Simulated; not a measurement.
**BeS (model cell, started as NiAs type): following an unstable mode**

Wanted: the energy along a soft mode of BeS (model cell, started as NiAs type) and the structure at the end.

Program: an electronic-structure code. Level of theory: DFT PBEsol, scalar-relativistic, plane waves, PAW; PAW set soft_1. Results are calculated unless marked as measured.

The structure was built from a prototype and need not be the compound's stable phase.

### 1. The starting structure

The structure is hexagonal, space group P6_3/mmc (No. 194). Conventional cell: a = 3.271 Å, b = 3.271 Å, c = 5.207 Å, α = 90.00°, β = 90.00°, γ = 120.00°. Nearest to Be lie 6 S at 2.29 Å. Nearest to S lie 6 Be at 2.29 Å. Farther neighbours and most contacts between anions are not listed.

### 2. The dispersion

The cell comes from relaxations at this level that are not shown. Stability and thermal properties need the whole zone. Linear response on a 3×3×2 q mesh gives force constants as far as a supercell of that size would, and the tensors from the zone-centre run are typed in so that the long-range dipole term is interpolated apart.

input.yaml

```yaml
crystal:
  lattice:
    - [3.2709862285, 3.0058e-06, 0.0]
    - [-1.6354957174, 2.8327556664, 0.0]
    - [0.0, 0.0, 5.2065966239]
  atoms:
    - { symbol: Be, position: [0.0, 0.0, 0.0] }
    - { symbol: Be, position: [0.0, 0.0, 0.5] }
    - { symbol: S, position: [0.3333333333, 0.6666666667, 0.25] }
    - { symbol: S, position: [0.6666666667, 0.3333333333, 0.75] }
kpoints:
  mp_grid: { grid: [12, 12, 8] }
hamiltonian:
  xc: pbesol
  pseudopotentials: { kind: paw, paw: { folder: soft_1 }, xc_functional: pbe }
scf:
  occupations: { method: fixed }
output:
  eigenvalues: true
phonons:
  method: dfpt
  qmesh: [3, 3, 2]
  temperatures: { t_max: 1000, t_step: 50 }
  qpath:
    path:
      - [[0.0, 0.0, 0.0], [0.5, 0.0, 0.0], [0.33333333, 0.33333333, 0.0], [0.0, 0.0, 0.0], [0.0, 0.0, 0.5], [0.5, 0.0, 0.5], [0.33333333, 0.33333333, 0.5], [0.0, 0.0, 0.5]]
      - [[0.5, 0.0, 0.5], [0.5, 0.0, 0.0]]
      - [[0.33333333, 0.33333333, 0.5], [0.33333333, 0.33333333, 0.0]]
    npoints: 10
  non_analytic_term:
    high_frequency_dielectric_tensor: [[8.9946, 0.0, 0.0], [0.0, 8.9946, 0.0], [0.0, 0.0, 9.9286]]
    born_effective_charges:
      - { species: Be, tensor: [[2.6297, 0.0, 0.0], [0.0, 2.6297, 0.0], [0.0, 0.0, 2.834]] }
      - { species: Be, tensor: [[2.6297, 0.0, 0.0], [0.0, 2.6297, 0.0], [0.0, 0.0, 2.834]] }
      - { species: S, tensor: [[-2.6297, 0.0, 0.0], [0.0, -2.6297, 0.0], [0.0, 0.0, -2.834]] }
      - { species: S, tensor: [[-2.6297, 0.0, 0.0], [0.0, -2.6297, 0.0], [0.0, 0.0, -2.834]] }
    source: "zone-centre run at this cell"
```

Started as:

```
> dft run input.yaml --threads 4 --pin off --max-ram 10240MiB --backend cpu --events-out ev --progress --plain --runs-dir out
```

Numbers of over 12 decimals in the logs are rounded to 6 here.

The log of the run:

```text
Warning: phonons: the dynamical matrix that this run interpolates holds no multipole term above the dipole-dipole one, and a site of this crystal is no centre of inversion, so its interpolated transverse optical and acoustic branches and sound speeds can stay off near Gamma, and the density of states and the thermodynamics with them. What a run solves at a wave vector of phonons.qpoints, Gamma apart, where the deck admits one, is free of this, and under fd what a larger phonons.supercell samples
Engine: dft, aarch64-unknown-linux-gnu
Pseudopotentials: kind: paw
Pseudopotential: Be, paw, valence charge 2, recommended cutoff 420 eV (normal), soft_1/Be.paw
Pseudopotential: S, paw, valence charge 6, recommended cutoff 420 eV (normal), soft_1/S.paw
Functional definition: PBEsol
  exchange = pbesol_x
  correlation = pbesol_c
Crystal: 4 atoms, lattice volume = 48.244 Å³
Basis set: ecut = 420 eV, 965 PW (Γ), exchange–correlation on 48×48×72 points (8 copies of the dense FFT grid, shifted against one another)
Bands: 12, of which v1, the nominal top of the filled ones, is band 8 counted from 1 (7 counted from 0)
Symmetry: 24 space group operations
k-points: 95 of 1152
Non-local potential: Be, projectors of the file, l = 0: 2, l = 1: 2, l = 2: 1
Non-local potential: S, projectors of the file, l = 0: 2, l = 1: 2, l = 2: 1
PAW form: soft (Blöchl's): semilocal exchange-correlation on the pseudo side does not see the compensation charge
PAW frozen core: Be, regenerated for the run's functional, and the local potential with it (the file was generated under x = pbe(κ = 0.804, μ = 0.219515), c = pbe(β = 0.066725))
PAW frozen core: S, regenerated for the run's functional, and the local potential with it (the file was generated under x = pbe(κ = 0.804, μ = 0.219515), c = pbe(β = 0.066725))
PAW one-centre angular grid: Be, 110 points (default); XC on 64 Gauss nodes
PAW one-centre angular grid: S, 110 points (default); XC on 64 Gauss nodes
Initial density: superposition of atomic densities (chi_scale 0.1, normalization cell, long waves kept (reshape's long-wave potential 0.00 eV rms))
Initial wavefunctions: pseudopotential atomic-orbital guess
Functional: x = pbesol(κ = 0.804, μ = 0.123457), c = pbesol(β = 0.046)
SCF iter   1: F=—  HF=-1953.173412 eV  |F-HF|=—  |Δ(HF+E_count)|=         —  Δρ=2.89e-2  dr2=3.33e-1  ethr=3.10e-3  ⟨swp⟩=4.9  Hψ=6748  notcnv=0  defer=126
preconditioner: auto → none  [insulator: Δε(μ)=1.573 eV  Ē_g=10.809 eV  n_scr=8 (ndim 8)  ℏωp=21.4 eV  f_vac=0.000  ε∞_Penn≈4.9]
SCF iter   2: F=—  HF=-1953.092770 eV  |F-HF|=—  |Δ(HF+E_count)|=   8.06e-2  Δρ=1.28e-2  dr2=5.04e-2  ethr=2.08e-3  ⟨swp⟩=1.4  Hψ=2038  notcnv=0  defer=122
SCF iter   3: F=—  HF=-1953.083134 eV  |F-HF|=—  |Δ(HF+E_count)|=   9.64e-3  Δρ=2.97e-3  dr2=4.74e-3  ethr=3.15e-4  ⟨swp⟩=2.7  Hψ=1897  notcnv=0  defer=185
SCF iter   4: F=—  HF=-1953.082042 eV  |F-HF|=—  |Δ(HF+E_count)|=   1.09e-3  Δρ=5.13e-4  dr2=8.29e-5  ethr=2.96e-5  ⟨swp⟩=2.2  Hψ=1934  notcnv=0  defer=186
SCF iter   5: F=—  HF=-1953.082045 eV  |F-HF|=—  |Δ(HF+E_count)|=   2.78e-6  Δρ=5.69e-5  dr2=2.10e-6  ethr=5.18e-7  ⟨swp⟩=2.2  Hψ=1853  notcnv=0  defer=169
SCF iter   6: F=—  HF=-1953.082045 eV  |F-HF|=—  |Δ(HF+E_count)|=   5.04e-8  Δρ=7.14e-6  dr2=1.32e-8  ethr=1.32e-8  ⟨swp⟩=2.3  Hψ=1950  notcnv=0  defer=11
SCF iter   7: F=—  HF=-1953.082045 eV  |F-HF|=—  |Δ(HF+E_count)|=  3.16e-10  Δρ=8.28e-7  dr2=2.65e-10  ethr=8.23e-11  ⟨swp⟩=2.5  Hψ=1939  notcnv=0  defer=11
SCF iter   8: F=-1953.082045 eV  HF=-1953.082045 eV  |F-HF|=1.14e-12  |Δ(HF+E_count)|=  4.09e-12  Δρ=5.27e-8  dr2=1.27e-12  ethr=1.00e-12  ⟨swp⟩=9.5  Hψ=8253  notcnv=0
SCF 1 converged in 8 iterations: F = -1953.082045 eV  dr2 = 1.27e-12
  greatest PAW one-centre occupation: 0.849 electrons in one spin orbital (limit 2), on the S atom at site 3 (counted from 0), in its partial waves of l = 0
NSCF: frozen V_eff on 95 k-points
NSCF: frozen V_eff on 580 k-points
DFPT response loops at q = (0, 0, 0) (fractional): preconditioner auto → Resta (q_TF=auto, 2.270 Å⁻¹)  ε∞=6.6 (no band partly filled); β = 1.00, the filter's whole step (`scf.mixing.beta` (0.50) is not read by the response loops at its default; to damp them type it under 1.00, their step now; it binds the ground state too); Broyden in place of MSR1
NSCF: frozen V_eff on 1160 k-points
DFPT response loops at q = (0, 0, -0.5) (fractional): mixed as the last ones told, above
NSCF: frozen V_eff on 2304 k-points
DFPT response loops at q = (0, 0.333333, 0) (fractional): mixed as the last ones told, above
NSCF: frozen V_eff on 2304 k-points
DFPT response loops at q = (0, 0.333333, -0.5) (fractional): mixed as the last ones told, above
NSCF: frozen V_eff on 2304 k-points
DFPT response loops at q = (0.333333, 0.333333, 0) (fractional): mixed as the last ones told, above
NSCF: frozen V_eff on 2304 k-points
DFPT response loops at q = (0.333333, 0.333333, -0.5) (fractional): mixed as the last ones told, above
SCF converged after 8 iterations
Free energy (F): -1953.082045 eV
Harris-Foulkes:  -1953.082045 eV  (|F-HF|=1.14e-12)
Internal energy: -1953.082045 eV  (E = F + TS)
E sigma→0 (E₀):  -1953.082045 eV
Fermi energy:    8.404637 eV
--- Per-component energies (eV) ---
  E_band       = 37.199481
  E_kinetic    = 254.525142
  E_local      = -159.557569  (includes V_loc(G=0)·N_el)
  E_nonlocal   = 75.797161
  E_hartree    = 48.581868
  E_xc         = -218.130938
  E_vxc        = -208.937160  (∫ρ·V_xc dr)
  E_paw        = -1297.249392  (= ΣΔE_a)
  E_vpaw       = -21.791832  (= ΣTr[D̂ρ^β])
  E_aug_tail   = -0.000001  (compensation charges beyond the density's cutoff)
  E_ewald      = -657.191278
  E_core_change = 0.142961  (= ΣΔE_core)
  E_smearing   = -0.000000  (= −TS)
  E_closure    = -0.000000  (closes the sum)
  Σ components = -1953.082045   (vs F -1953.082045, Δ=0.00e0)
--- Band table (eV; the first three rows and the last of 95) ---
  k-point 0: bands = [... 4 lower, 7.5672, 7.6013, 7.6013, 8.4046, 11.8016, 13.4061, 14.0924, 14.0924]
  k-point 1: bands = [... 4 lower, 7.5813, 7.6128, 7.6128, 7.9765, 11.8648, 13.4707, 13.9663, 13.9663]
  k-point 2: bands = [... 4 lower, 7.6166, 7.6166, 7.6405, 7.6405, 12.0513, 13.4240, 13.7060, 13.7060]
  k-point 94: bands = [... 4 lower, 2.1448, 2.1448, 7.6226, 7.6226, 12.1781, 12.1781, 12.9095, 12.9095]
--- Phonons (Γ-DFPT): 4 representative perturbations + reference (Σ response iterations 12) ---
  ASR residual: 3.944e-5 → 0.000e0 eV/Å²; symmetrization residual: 5.226e-7 eV/Å²
  ASR residual per site (eV/Å²): 3.94e-5 3.94e-5 2.67e-5 2.67e-5
  Γ frequencies (cm⁻¹): -176.60 -18.63 -18.63 0.00 0.00 0.00 256.46 256.46 280.96 280.96 349.39 595.36
--- Phonons (arbitrary-q DFPT): 6 irreducible q on the 3×3×2 mesh ---
  q = [0.0000, 0.0000, 0.0000] (star 1, of the zone-centre solve; hermiticity 1.38e-7, symmetrization 3.20e-8): -176.60 -18.63 -18.63 -0.00 -0.00 0.00 256.46 256.46 280.96 280.96 349.39 595.36
  q = [0.0000, 0.0000, -0.5000] (star 1, 4 solved perturbations in 1176 linear systems a pass and spin channel, the states on 580 of 1152 k-point pairs; hermiticity 7.10e-8, symmetrization 3.87e-8): 51.32 51.32 51.32 51.32 257.41 257.41 285.05 285.05 285.05 285.05 526.44 526.44
  q = [0.0000, 0.3333, 0.0000] (star 6, 6 solved perturbations in 4758 linear systems a pass and spin channel, the states on 1152 of 1152 k-point pairs; hermiticity 5.19e-8, symmetrization 1.88e-8): -142.14 118.03 131.41 198.97 205.99 224.35 258.44 299.20 300.12 304.72 381.63 569.24
  q = [0.0000, 0.3333, -0.5000] (star 6, 6 solved perturbations in 4758 linear systems a pass and spin channel, the states on 1152 of 1152 k-point pairs; hermiticity 6.20e-8, symmetrization 2.71e-8): 164.08 164.08 179.19 179.19 221.90 221.90 265.40 265.40 327.28 327.28 401.26 401.26
  q = [0.3333, 0.3333, 0.0000] (star 2, 4 solved perturbations in 2239 linear systems a pass and spin channel, the states on 1152 of 1152 k-point pairs; hermiticity 9.48e-8, symmetrization 2.90e-8): -111.59 202.76 207.63 207.63 260.30 260.30 299.82 299.82 318.84 342.79 344.41 344.41
  q = [0.3333, 0.3333, -0.5000] (star 2, 4 solved perturbations in 2239 linear systems a pass and spin channel, the states on 1152 of 1152 k-point pairs; hermiticity 1.04e-7, symmetrization 2.39e-8): 142.21 142.21 172.41 172.41 196.06 196.06 310.57 310.57 345.63 345.63 422.52 422.52
  sum rule: each row above includes the acoustic sum rule's correction from the zone centre's row sums; it moved no ω² by more than (1.09 cm⁻¹)²
  mesh force constants: q→R imaginary residual 0.00e0; ASR residual 3.944e-5 → 0.000e0 eV/Å²; symmetrization residual 3.553e-15 eV/Å²
  interpolated dispersion: 94 rows × 12 modes
  density of states and harmonic sums: on the 24×24×12 q-mesh, interpolated from the force constants of a 3×3×2 supercell (with the dipole–dipole term of supplied tensors)
  largest difference from the sums on the solved wave vectors: F 8.44e-2 eV, S 1.18e-4 and C_V 3.80e-5 eV/K
  zero-point energy: 0.187649 eV/cell   skipped modes (ω ≤ 0): 175, of them read as no rigid motion or as one in doubt: 172 (3.874e-1 modes/cell left out, lowest -176.60 cm⁻¹)   left out of the sums: 3.23e-2 of the cell's modes: C_V's classical limit lies that fraction below 3 k_B per atom; for a crystal, a wire or a layer, F and S can be off by more, and a phonons.interpolated_qmesh denser along its periods is the remedy for the sampling
```

Elapsed: 2.4 min, on 4 threads of Arm Neoverse V2, shared host; peak memory 1.7 GiB.

The column dr2 measures how far the density is from self-consistency, as an energy; F and HF (Harris–Foulkes) agree once it is small.

Numbers from this step:

| Property | Result |
| --- | --- |
| gap on the k-mesh | 1.392 eV |
| volume per atom | 12.06 Å³ |
| sum-rule residual before enforcement | 3.94e-5 eV/Å² |
| lowest frequency on the path | -176.6 cm⁻¹ |
| point group | 6/mmm |
| highest frequency on the path or at a solved wavevector | 595.4 cm⁻¹ |
| highest optical mode at the zone centre (no LO-TO term) | 595.4 cm⁻¹ |
| lowest optical zone-centre mode | -176.6 cm⁻¹ |
| lowest mode on the q mesh (acoustic modes at Γ apart) | -176.6 cm⁻¹ |

Frequencies (cm⁻¹) solved at each irreducible wavevector; negative means imaginary. Frequencies by wavevector, by row:

```
q in reciprocal lattice units  star  mode 1  mode 2  mode 3  mode 4  mode 10  mode 11  mode 12
                        0 0 0     1  -176.6   -18.6   -18.6       0      281    349.4    595.4
                     0 0 -0.5     1    51.3    51.3    51.3    51.3    285.1    526.4    526.4
                   0 0.3333 0     6  -142.1     118   131.4     199    304.7    381.6    569.2
                0 0.3333 -0.5     6   164.1   164.1   179.2   179.2    327.3    401.3    401.3
              0.3333 0.3333 0     2  -111.6   202.8   207.6   207.6    342.8    344.4    344.4
           0.3333 0.3333 -0.5     2   142.2   142.2   172.4   172.4    345.6    422.5    422.5
```

Interpolated from a 3×3×2 q mesh, with the LO-TO term (at Γ the limit along the path; where Γ stands inside the path, tables give the limit on arrival). The phonon branches at the labelled points (cm⁻¹):

```
    point  branch 1  branch 2  branch 3  branch 4  branch 9  branch 10  branch 11  branch 12
        Γ      -177       -19       -19         0       281        349        549        595
  halfway      -149        92       110       170       299        322        451        569
        M      -140        52       181       191       298        310        360        567
  halfway      -125       174       188       191       300        316        357        499
        K      -112       203       208       208       319        343        344        344
  halfway      -140       105       124       180       312        313        467        528
        Γ      -177       -19       -19         0       281        349        549        595
  halfway        25        25        42        42       285        326        474        576
        A        51        51        51        51       285        285        526        526
  halfway       127       127       186       186       320        320        425        425
        L       161       161       177       177       359        359        388        388
  halfway       154       154       164       164       354        354        406        406
        H       142       142       172       172       346        346        422        422
  halfway       138       138       181       181       323        323        412        412
        A        51        51        51        51       285        285        526        526
jump to L       161       161       177       177       359        359        388        388
  halfway        54       126       172       207       296        325        368        516
        M      -140        52       181       191       298        310        360        567
jump to H       142       142       172       172       346        346        422        422
  halfway        58       182       182       195       336        336        387        387
        K      -112       203       208       208       319        343        344        344
```

Symmetry leaves 6 wavevectors to solve. The lowest mode among them, the acoustic zeros apart, lies at Γ and is imaginary, 176.6i cm⁻¹, so the energy falls along it.

### 3. The mode frozen in, largest atomic shift 0 Å

The mode followed lies at Γ with frequency 176.6i cm⁻¹, the softest among the wavevectors solved. At small amplitude the distorted cell has space group no. 186 by a symmetry search on the positions. The undistorted cell that holds it gives the zero of energy on the same k mesh.

input.yaml, the sections that differ from step 2:

```yaml
scf:
  occupations: { method: gaussian, width: 0.02 }
output:
  forces: true
  stress: true
  eigenvalues: true
# crystal, kpoints, hamiltonian: as in step 2
# phonons: removed
```

The log of the run:

```text
[...]
Crystal: 4 atoms, lattice volume = 48.244 Å³
Basis set: ecut = 420 eV, 965 PW (Γ), exchange–correlation on 48×48×72 points (8 copies of the dense FFT grid, shifted against one another)
Bands: 12, of which v1, the nominal top of the filled ones, is band 8 counted from 1 (7 counted from 0)
Symmetry: 24 space group operations
[...]
k-points: 95 of 1152
[...]
--- Band table (eV; the first three rows and the last of 95) ---
  k-point 0: bands = [... 4 lower, 7.5672, 7.6013, 7.6013, 8.4046, 11.8016, 13.4060, 14.0924, 14.0924]
  k-point 1: bands = [... 4 lower, 7.5813, 7.6127, 7.6127, 7.9765, 11.8648, 13.4706, 13.9662, 13.9662]
  k-point 2: bands = [... 4 lower, 7.6166, 7.6166, 7.6405, 7.6405, 12.0513, 13.4239, 13.7060, 13.7060]
  k-point 94: bands = [... 4 lower, 2.1448, 2.1448, 7.6226, 7.6226, 12.1781, 12.1781, 12.9095, 12.9095]
[key lines of the parts left out:]
SCF converged after 6 iterations
Free energy (F): -1953.082045 eV
Fermi energy:    9.100522 eV
P = ⅓ Tr σ = -0.0014 GPa (-0.014 kbar)
```

Wall time 0.72 s (4 threads); peak memory 0.33 GiB; 2.5 s of CPU time.

This step gave:

| Quantity | Value |
| --- | --- |
| pressure | -0.001405 GPa |
| energy from the undistorted cell | 0 meV/atom |

At this level the gap is 1.39 eV on the k-mesh of the self-consistent run, which can miss the band edges.

### 4. The mode frozen in, largest atomic shift 0.22 Å

The atoms are moved along the unstable eigenvector, the largest shift by 0.22 Å, with the cell fixed.

input.yaml, the sections that differ from step 3:

```yaml
crystal:
  lattice:
    - [3.2709862285, 3.0058e-06, 0.0]
    - [-1.6354957174, 2.8327556664, 0.0]
    - [0.0, 0.0, 5.2065966239]
  atoms:
    - { symbol: Be, position: [0.0, 0.0, -0.0422540896] }
    - { symbol: Be, position: [0.0, 0.0, 0.4577459104] }
    - { symbol: S, position: [0.3333333333, 0.6666666667, 0.2618777789] }
    - { symbol: S, position: [0.6666666667, 0.3333333333, 0.7618777789] }
# kpoints, hamiltonian, scf, output: as in step 3
```

The log of the run:

```text
[...]
Crystal: 4 atoms, lattice volume = 48.244 Å³
Basis set: ecut = 420 eV, 965 PW (Γ), exchange–correlation on 48×48×72 points (8 copies of the dense FFT grid, shifted against one another)
Bands: 12, of which v1, the nominal top of the filled ones, is band 8 counted from 1 (7 counted from 0)
Symmetry: 12 space group operations
[...]
k-points: 95 of 1152 (time reversal used)
[...]
--- Band table (eV; the first three rows and the last of 95) ---
  k-point 0: bands = [... 4 lower, 7.3926, 7.4213, 7.4213, 8.5768, 11.9117, 13.3448, 14.0126, 14.0126]
  k-point 1: bands = [... 4 lower, 7.4052, 7.4317, 7.4317, 8.1158, 11.9730, 13.4517, 13.8978, 13.8978]
  k-point 2: bands = [... 4 lower, 7.4367, 7.4367, 7.4569, 7.4569, 12.1534, 13.4508, 13.6577, 13.6577]
  k-point 94: bands = [... 4 lower, 2.1206, 2.1206, 7.4834, 7.4834, 12.5169, 12.5169, 12.7052, 12.7052]
[key lines of the parts left out:]
SCF converged after 7 iterations
Free energy (F): -1953.119938 eV
Fermi energy:    9.076374 eV
P = ⅓ Tr σ = 2.9939 GPa (29.939 kbar)
```

The job ended after 1.4 s (4 threads; peak memory 0.36 GiB).

This step gave:

```
pressure                         : 2.994 GPa
gap on the k-mesh                : 0.9994 eV
energy from the undistorted cell : -9.473 meV/atom
```

The energy, extrapolated to zero smearing, is -9.47 meV/atom against the undistorted cell.

The run ends at a pressure of 2.99 GPa, with forces up to 0.053 eV/Å.

### 5. Energy along the mode, all amplitudes (two of the runs are shown above)

An imaginary frequency means negative curvature, so the energy should fall and then rise again as anharmonic terms take over.

Numbers from this step:

```yaml
depth_at_the_lowest_point_sampled: 9.473 meV/atom
largest_atomic_shift_at_that_point: 0.22 Å
```

Energy from the parent against largest atomic shift:

| largest atomic shift (Å) | energy from the parent (meV/atom) |
| --- | --- |
| 0.000 | 0 |
| 0.040 | -0.521 |
| 0.080 | -1.99 |
| 0.140 | -5.33 |
| 0.220 | -9.47 |
| 0.320 | -8.35 |
| 0.450 | 12.3 |

Displacement at unit largest shift by atom:

```
atom  x (Å)  y (Å)  z (Å)  size
 Be1   0.00   0.00  -1.00  1.00
 Be2   0.00   0.00  -1.00  1.00
  S3   0.00   0.00   0.28  0.28
  S4   0.00   0.00   0.28  0.28
```

The lowest of the steps tried is at 0.22 Å, 9.47 meV/atom below the parent; the bottom of the well need not coincide with a step.

(Part 1 of 3 ends here.)

[Logs are printed without paths, hosts, clocks, repeated set-up lines and the standing remarks that a program may print on its own settings, such as how far it seeks lower states.]

[Hosts, paths, dates, database ids (printed as entryN), source tags and the programs' standing remarks are cut or masked in the printed files.]
